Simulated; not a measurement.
# Simulated STM of Au(111)-c(4x2)-As, fcc site

Wanted: filled- and empty-state images of Au(111)-c(4x2)-As, fcc site.

Program: an electronic-structure code. Level of theory: plane-wave DFT, LDA, built-in PAW, in the first sound run; inputs show where later runs differ. Results are calculated unless marked as measured.

Most raw output is cut from this account.

## 1. Set-up

The cell holds 17 atoms: 16 Au and 1 As. Cell: a = 5.770 Å, b = 4.997 Å, c = 26.064 Å, α = 90.0°, β = 90.0°, γ = 90.0°. Vacuum lies along c.

## 2. Relaxing the slab

The structure is relaxed first, because levels and dipoles at a surface follow the positions of the outer atoms.

input.yaml reads:

```yaml
crystal:
  lattice:
    - [5.7699913345, 0.0, 0.0]
    - [0.0, 4.9969590753, 0.0]
    - [0.0, 0.0, 26.063815116]
  atoms:
    - { symbol: Au, position: [0.0, 0.0, 0.3261226326] }
    - { symbol: Au, position: [0.25, 0.5, 0.3261226326] }
    - { symbol: Au, position: [0.5, 0.0, 0.3261226326] }
    - { symbol: Au, position: [0.75, 0.5, 0.3261226326] }
    - { symbol: Au, position: [0.0, 0.66666667, 0.4165003876] }
    - { symbol: Au, position: [0.25, 0.16666667, 0.4165003876] }
    - { symbol: Au, position: [0.5, 0.66666667, 0.4165003876] }
    - { symbol: Au, position: [0.75, 0.16666667, 0.4165003876] }
    - { symbol: Au, position: [0.0, 0.33333333, 0.5068781427] }
    - { symbol: Au, position: [0.25, 0.83333333, 0.5068781427] }
    - { symbol: Au, position: [0.5, 0.33333333, 0.5068781427] }
    - { symbol: Au, position: [0.75, 0.83333333, 0.5068781427] }
    - { symbol: Au, position: [0.0, 0.0, 0.5972558977] }
    - { symbol: Au, position: [0.25, 0.5, 0.5972558977] }
    - { symbol: Au, position: [0.5, 0.0, 0.5972558977] }
    - { symbol: Au, position: [0.75, 0.5, 0.5972558977] }
    - { symbol: As, position: [0.25, 0.1666666667, 0.6738773674] }
kpoints:
  mp_grid: { grid: [5, 6, 1] }
hamiltonian:
  xc: lda
scf:
  occupations: { method: fermi_dirac, width: 0.1 }
  convergence: { dr2_threshold: 1.0e-08 }
efield:
  axis: 3
  dipole_correction: true
  ramp_position: 0.97
  ramp_width: 0.06
relax:
  f_tol: 0.015
  max_steps: 90
  constraints: [{ sites: [0, 1, 2, 3, 4, 5, 6, 7] }]
output:
  write_potential: true
  write_density: true
  volumetric_format: npy
```

Launch:

```
$ dft run input.yaml --threads 4 --pin off --max-ram 12288MiB --backend cpu --events-out ev --progress --plain --runs-dir out
```

Elapsed: 3.8 min, on 4 threads of Arm Neoverse V2, shared host; peak memory 3.2 GiB; 15 min of CPU time.

The steps of the relaxation:

| step | energy less that of the first step (eV) | largest force component (eV/Å) |
| --- | --- | --- |
| 1 | 0.0000 | 2.1247 |
| 2 | -0.3637 | 0.7162 |
| 3 | -0.4613 | 0.0980 |
| 4 | -0.4650 | 0.0230 |
| 5 | -0.4652 | 0.0045 |

The run keeps the 2 symmetry operations that it works with, so distortions that break them were not tested.

The atoms that moved most (Å):

| atom | dx | dy | dz | length |
| --- | --- | --- | --- | --- |
| As17 | 0.000 | 0.015 | -0.391 | 0.391 |
| Au14 | 0.000 | 0.159 | -0.027 | 0.161 |
| Au16 | 0.000 | -0.069 | -0.118 | 0.137 |
| Au13 | -0.093 | -0.047 | -0.060 | 0.120 |
| Au15 | 0.093 | -0.047 | -0.060 | 0.120 |
| Au12 | 0.000 | -0.008 | -0.056 | 0.056 |
| Au11 | -0.019 | 0.000 | -0.052 | 0.055 |
| Au9 | 0.019 | 0.000 | -0.052 | 0.055 |

This step gave:

| Property | Result |
| --- | --- |
| energy at zero smearing | -210608.9852 eV |
| work function, upper face | 5.124 eV |
| work function, lower face | 5.576 eV |
| dipole along the normal | 0.07213 e·Å |
| step between the vacuum levels | -0.4527 eV |

The relaxation took 5 steps and lowered the energy by 0.47 eV; the largest force on the free atoms ends at 0.0045 eV/Å.

The work function of the upper face is 5.12 eV.

## 3. Band densities for the images

This step: plane-wave DFT, LDA, built-in PAW; Tersoff-Hamann images.

In the Tersoff-Hamann model the current follows the density of the states between the Fermi level and the bias, at the tip's place. That density is a faint tail, so the mesh is dense, empty bands are added and converged tightly, and narrow windows give the spectrum.

input.yaml reads:

```yaml
crystal:
  lattice:
    - [5.7699913345, 0.0, 0.0]
    - [0.0, 4.9969590753, 0.0]
    - [0.0, 0.0, 26.063815116]
  atoms:
    - { symbol: Au, position: [0.0, 0.0, 0.3261226326] }
    - { symbol: Au, position: [0.25, 0.5, 0.3261226326] }
    - { symbol: Au, position: [0.5, 0.0, 0.3261226326] }
    - { symbol: Au, position: [0.75, 0.5, 0.3261226326] }
    - { symbol: Au, position: [0.0, 0.66666667, 0.4165003876] }
    - { symbol: Au, position: [0.25, 0.16666667, 0.4165003876] }
    - { symbol: Au, position: [0.5, 0.66666667, 0.4165003876] }
    - { symbol: Au, position: [0.75, 0.16666667, 0.4165003876] }
    - { symbol: Au, position: [0.0033186674, 0.3333884936, 0.5048902311] }
    - { symbol: Au, position: [0.25, 0.8363059817, 0.5049948226] }
    - { symbol: Au, position: [0.4966813326, 0.3333884936, 0.5048902311] }
    - { symbol: Au, position: [0.75, 0.8317750086, 0.5047474386] }
    - { symbol: Au, position: [-0.0160560988, -0.0093585958, 0.5949577511] }
    - { symbol: Au, position: [0.25, 0.5317689645, 0.5962072892] }
    - { symbol: Au, position: [0.5160560988, -0.0093585958, 0.5949577511] }
    - { symbol: Au, position: [0.75, 0.4861668658, 0.5927262726] }
    - { symbol: As, position: [0.25, 0.1696508767, 0.6588854158] }
kpoints:
  mp_grid: { grid: [10, 12, 1] }
hamiltonian:
  xc: lda
scf:
  occupations: { method: fermi_dirac, width: 0.05 }
  convergence: { dr2_threshold: 1.0e-09 }
  n_extra_bands: 33
efield:
  axis: 3
  dipole_correction: true
  ramp_position: 0.97
  ramp_width: 0.06
output:
  band_densities:
    - { e_range: [-0.05, 0] }
    - { e_range: [-0.4, 0] }
    - { e_range: [-1.2, 0] }
    - { e_range: [0, 0.05] }
    - { e_range: [0, 0.4] }
    - { e_range: [0, 1.2] }
    - { e_range: [-2.0, -1.8] }
    - { e_range: [-1.8, -1.6] }
    - { e_range: [-1.6, -1.4] }
    - { e_range: [-1.4, -1.2] }
    - { e_range: [-1.2, -1.0] }
    - { e_range: [-1.0, -0.8] }
    - { e_range: [-0.8, -0.6] }
    - { e_range: [-0.6, -0.4] }
    - { e_range: [-0.4, -0.2] }
    - { e_range: [-0.2, 0.0] }
    - { e_range: [0.0, 0.2] }
    - { e_range: [0.2, 0.4] }
    - { e_range: [0.4, 0.6] }
    - { e_range: [0.6, 0.8] }
    - { e_range: [0.8, 1.0] }
    - { e_range: [1.0, 1.2] }
    - { e_range: [1.2, 1.4] }
    - { e_range: [1.4, 1.6] }
    - { e_range: [1.6, 1.8] }
    - { e_range: [1.8, 2.0] }
  band_residual_tolerance: 0.0001
  dos: { projected: true, e_range: [-5, 4] }
  write_potential: true
  write_density: true
  volumetric_format: npy
```

The job ended after 4.8 min (4 threads; peak memory 7.1 GiB; 19 min of CPU time).

Numbers from this step:

* energy at zero smearing: -210608.9902 eV
* work function, upper face: 5.148 eV
* work function, lower face: 5.595 eV
* dipole along the normal: 0.07127 e·Å
* decay constant at -0.05 V: 1.326 Å⁻¹
* decay constant at -0.4 V: 1.296 Å⁻¹
* decay constant at -1.2 V: 1.331 Å⁻¹
* decay constant at +0.05 V: 1.372 Å⁻¹
* decay constant at +0.4 V: 1.226 Å⁻¹
* decay constant at +1.2 V: 1.187 Å⁻¹
* step between the vacuum levels: -0.4473 eV

Tip height over the top atom over a1 and a2. Constant current at the density 3.905e-07 e/Å^3, sample bias +0.4 V.

Ten even steps from '0' (3.85 Å) to '9' (4.83 Å):
```
67888888876543222345
66778887766542212245
56677777665432111234
45666666654321000123
45566666554321000123
44566666544321000123
45566666554321000123
45667776654321101123
56677777665432111234
67788888776543222345
67888888876543323345
78899999887654333456
78999999987654333456
78999999987654434456
78999999987654434456
78999999987654333456
78899999887654333456
77889998877654323456
```
Columns: a1 from 0 to 0.95; rows upwards: a2 from 0 to 0.944.

Tip height over the top atom over a1 and a2. Constant current at the density 3.891e-08 e/Å^3, sample bias -0.05 V.

Ten even steps from '0' (3.66 Å) to '9' (4.82 Å):
```
78889998887765434567
77888888877654333456
67777877776543222345
56677777665432111234
55666666655431000134
45566666554321000123
45566666554331000133
55666666655432111234
56677777665543222345
67777777776654333456
77888888877655444556
78889998887765545567
88999999988766555667
89999999998776555677
89999999998876555678
89999999998876555678
89999999998776555677
88999999988765444567
```
Columns: a1 from 0 to 0.95; rows upwards: a2 from 0 to 0.944.

Tip height over the top atom over a1 and a2. Constant current at the density 2.524e-05 e/Å^3, sample bias -0.4 V.

Ten even steps from '_' (1.70 Å) to '@' (3.44 Å):
```
##%%%%@@@@@@@@@@%%%%##**++==------==++**
####%%%%%%%%%%%%%%####**++==--::--==++**
**######%%%%%%######**++==--::::::--==++
++****##########****++==--::......::--==
==++**************++==--::..______..::--
==++++**********++++==--::..______..::--
==++++**********++++==--::..______..::--
++++****######****++++==::..______..::==
++**##############**++==--::..__..::--==
**####%%%%%%%%%%####**++==--......--==++
####%%%%%%%%%%%%%%####**++--::::::--++**
##%%%%@@@@@@@@@@%%%%##**++==--::--==++**
##%%@@@@@@@@@@@@@@%%####**==------==**##
%%%%@@@@@@@@@@@@@@%%%%##**++==--==++**##
%%%%@@@@@@@@@@@@@@%%%%##**++==--==++**##
%%%%@@@@@@@@@@@@@@%%%%##**++==--==++**##
%%%%@@@@@@@@@@@@@@%%%%##**++==--==++**##
##%%@@@@@@@@@@@@@@%%####**++==--==++**##
```
Columns: a1 from 0 to 0.95; rows upwards: a2 from 0 to 0.944.

Tip height over the top atom over a1 and a2. Constant current at the density 5.134e-07 e/Å^3, sample bias -0.4 V.

Ten even steps from '0' (3.83 Å) to '9' (4.82 Å):
```
77889998877654333456
67888888876543222345
66778887766543212345
56677777665432111234
45667776654321000123
45666666654321000123
45666666654321000123
45667776654321000123
56677777665432101234
56778887765532111235
67788888776543222345
77889998877654323456
78899999887654333456
78999999987654434456
78999999987765434567
78999999987765444567
78999999987654434456
78899999887654333456
```
Columns: a1 from 0 to 0.95; rows upwards: a2 from 0 to 0.944.

Density over a1 and a2. Constant height 4.5 Å over the top atom, sample bias +0.05 V.

Ten even steps from '_' (0.45 × 1e-8 e/Å³) to '@' (2.52 × 1e-8 e/Å³):
```
++**######%%######**++--::..______..::--
==++******##******++==--::..______..::--
--==++++******++++==----::..______..::--
--====++++++++++====--::::..______..::::
----==============----::......__......::
----==============----::..............::
----==============----::::..........::::
--======++++++======--::::..........::::
--==++++++++++++++==----::..........::--
==++**************++==--::....__....::--
++****##########****++--::....__....::--
++**##%%%%%%%%%%##**++==::..______..::==
**##%%@@@@@@@@@@%%##**==::..______..::==
**##%%@@@@@@@@@@%%##**==::..______..::==
**##%%@@@@@@@@@@%%##**==::..______..::==
**##%%@@@@@@@@@@%%##**==::..______..::==
**##%%@@@@@@@@@@%%##**==::..______..::==
++**##%%%%%%%%%%##**++==::..______..::==
```
Columns: a1 from 0 to 0.95; rows upwards: a2 from 0 to 0.944.

Table of local density of states 4 A over the top atom by energy, zero at the Fermi level; values in e/(Å³ eV):

| energy (eV) | mean over the cell | over As (atom 17) | over Au (atom 13) |
| --- | --- | --- | --- |
| -1.90 | 1.2e-6 | 4.7e-6 | 1.4e-6 |
| -1.70 | 9.1e-7 | 3.3e-6 | 1.0e-6 |
| -1.50 | 8.1e-7 | 2.6e-6 | 9.0e-7 |
| -1.30 | 1.2e-6 | 3.6e-6 | 1.4e-6 |
| -1.10 | 2.4e-6 | 7.6e-6 | 2.9e-6 |
| -0.90 | 3.0e-6 | 1.0e-5 | 3.3e-6 |
| -0.70 | 2.1e-6 | 5.3e-6 | 2.6e-6 |
| -0.50 | 5.1e-6 | 1.6e-5 | 6.1e-6 |
| -0.30 | 5.5e-6 | 1.6e-5 | 6.4e-6 |
| -0.10 | 3.8e-6 | 9.8e-6 | 5.0e-6 |
| -0.03 | 2.9e-6 | 7.8e-6 | 4.0e-6 |
| 0.03 | 1.1e-6 | 2.1e-6 | 1.3e-6 |
| 0.10 | 1.7e-6 | 4.1e-6 | 1.8e-6 |
| 0.30 | 4.9e-6 | 1.4e-5 | 5.8e-6 |
| 0.50 | 9.7e-6 | 2.8e-5 | 1.1e-5 |
| 0.70 | 7.3e-6 | 2.1e-5 | 9.1e-6 |
| 0.90 | 2.4e-6 | 4.3e-6 | 3.2e-6 |
| 1.10 | 1.1e-5 | 2.5e-5 | 1.1e-5 |
| 1.30 | 7.7e-6 | 2.1e-5 | 8.3e-6 |
| 1.50 | 1.5e-5 | 3.7e-5 | 1.7e-5 |
| 1.70 | 5.0e-6 | 1.0e-5 | 6.6e-6 |
| 1.90 | 1.8e-5 | 4.5e-5 | 2.3e-5 |

States from -0.05 to 0 eV. The planar mean of the window's density by height over the top atom:

| height over the top atom (Å) | planar mean of the window's density (e/Å³) |
| --- | --- |
| 1.50 | 1.1e-4 |
| 1.75 | 5.8e-5 |
| 2.00 | 3.0e-5 |
| 2.25 | 1.6e-5 |
| 2.50 | 8.0e-6 |
| 2.75 | 4.1e-6 |
| 3.00 | 2.1e-6 |
| 3.25 | 1.1e-6 |
| 3.50 | 5.5e-7 |
| 3.75 | 2.8e-7 |
| 4.00 | 1.5e-7 |
| 4.25 | 7.5e-8 |
| 4.50 | 3.9e-8 |
| 4.75 | 2.0e-8 |
| 5.00 | 1.1e-8 |
| 5.25 | 5.5e-9 |
| 5.50 | 2.9e-9 |
| 5.75 | 1.5e-9 |
| 6.00 | 8.1e-10 |
| 6.25 | 4.3e-10 |
| 6.50 | 2.3e-10 |
| 6.75 | 1.2e-10 |
| 7.00 | 6.6e-11 |

Projected DOS per atom over height of the atomic layer and energy from the Fermi level. Layers: Au4 Au4 Au4 Au4 As from below.

Ten even steps from '0' (0.13 states/eV) to '9' (2.90 states/eV), each cell a mean:
```
00000
00000
00001
00000
00001
00001
00001
00002
00002
00002
00004
00003
00002
32110
99840
76651
95671
74661
85471
95471
89881
46781
```
Columns: height of the atomic layer (Å) from 8.5 to 17.2 (not evenly spaced); rows upwards: energy from the Fermi level (eV) from -4.97 to 3.92.

Band density in the cb plane at fractional x = 0.250, with atoms of Au and As within 0.2 Å of it.

Values in units of 1e-3 Å⁻³, 7 rows by 16 columns, each cell a mean:
```
0.9 0.6 0.9 0.7 2.4 3.5 0.5 0.2 0.5 0.8 0.2 0.0 0.0 0.0 0.0 0.0
1.0 0.4 0.3 0.4 2.9 3.0 0.7 0.3 0.2 0.2 0.1 0.0 0.0 0.0 0.0 0.0
3.0 0.4 0.3 0.3 1.2 1.3 1.3 2.6 0.6 0.1 0.0 0.0 0.0 0.0 0.0 0.0
4.5 0.6 0.7 0.4 0.5 0.6 1.0 4.5 1.0 0.4 0.1 0.0 0.0 0.0 0.0 0.0
2.6 0.9 2.2 1.2 0.7 0.6 0.5 0.9 1.7 1.5 0.3 0.0 0.0 0.0 0.0 0.0
1.1 1.0 3.3 1.2 0.7 0.5 0.1 0.5 1.3 1.2 0.7 0.0 0.0 0.0 0.0 0.0
1.2 1.0 2.6 1.1 1.1 1.6 0.2 0.2 1.2 2.3 0.6 0.0 0.0 0.0 0.0 0.0
```
Columns run along c (16.0 Å, from fractional 0.32 to 0.93 of the cell), rows up along b (5.0 Å). Atoms in or near the plane, at fractional coordinates: Au at (0.33, 0.50), Au at (0.42, 0.17), Au at (0.50, 0.84), Au at (0.60, 0.53), As at (0.66, 0.17).

Band density in the cb plane at fractional x = 0.250, with atoms of Au and As within 0.2 Å of it.

Values in units of 1e-2 Å⁻³, 7 rows by 16 columns, each cell a mean:
```
0.5 0.3 0.4 0.4 1.8 2.7 0.6 0.4 1.5 1.8 0.4 0.0 0.0 0.0 0.0 0.0
0.6 0.3 0.3 0.3 2.1 2.5 0.8 0.7 0.3 0.3 0.1 0.0 0.0 0.0 0.0 0.0
1.6 0.4 0.2 0.2 0.6 0.8 2.1 4.3 1.0 0.2 0.1 0.0 0.0 0.0 0.0 0.0
2.4 0.3 0.3 0.2 0.4 0.4 1.5 7.0 1.6 1.1 0.2 0.0 0.0 0.0 0.0 0.0
1.1 0.4 0.8 0.6 0.4 0.4 0.8 1.8 3.5 3.5 0.6 0.0 0.0 0.0 0.0 0.0
0.5 0.5 2.0 1.2 0.5 0.4 0.2 0.8 1.8 1.7 1.0 0.1 0.0 0.0 0.0 0.0
0.5 0.5 1.5 0.6 0.6 0.8 0.3 0.6 3.0 3.9 0.9 0.1 0.0 0.0 0.0 0.0
```
Columns run along c (16.0 Å, from fractional 0.32 to 0.93 of the cell), rows up along b (5.0 Å). Atoms in or near the plane, at fractional coordinates: Au at (0.33, 0.50), Au at (0.42, 0.17), Au at (0.50, 0.84), Au at (0.60, 0.53), As at (0.66, 0.17).

[end of part 1 of 2]

[Logs are printed without paths, hosts, clocks, repeated set-up lines and the standing remarks that a program may print on its own settings, such as how far it seeks lower states.]

[Hosts, paths, dates, database ids (printed as entryN), source tags and the programs' standing remarks are cut or masked in the printed files.]
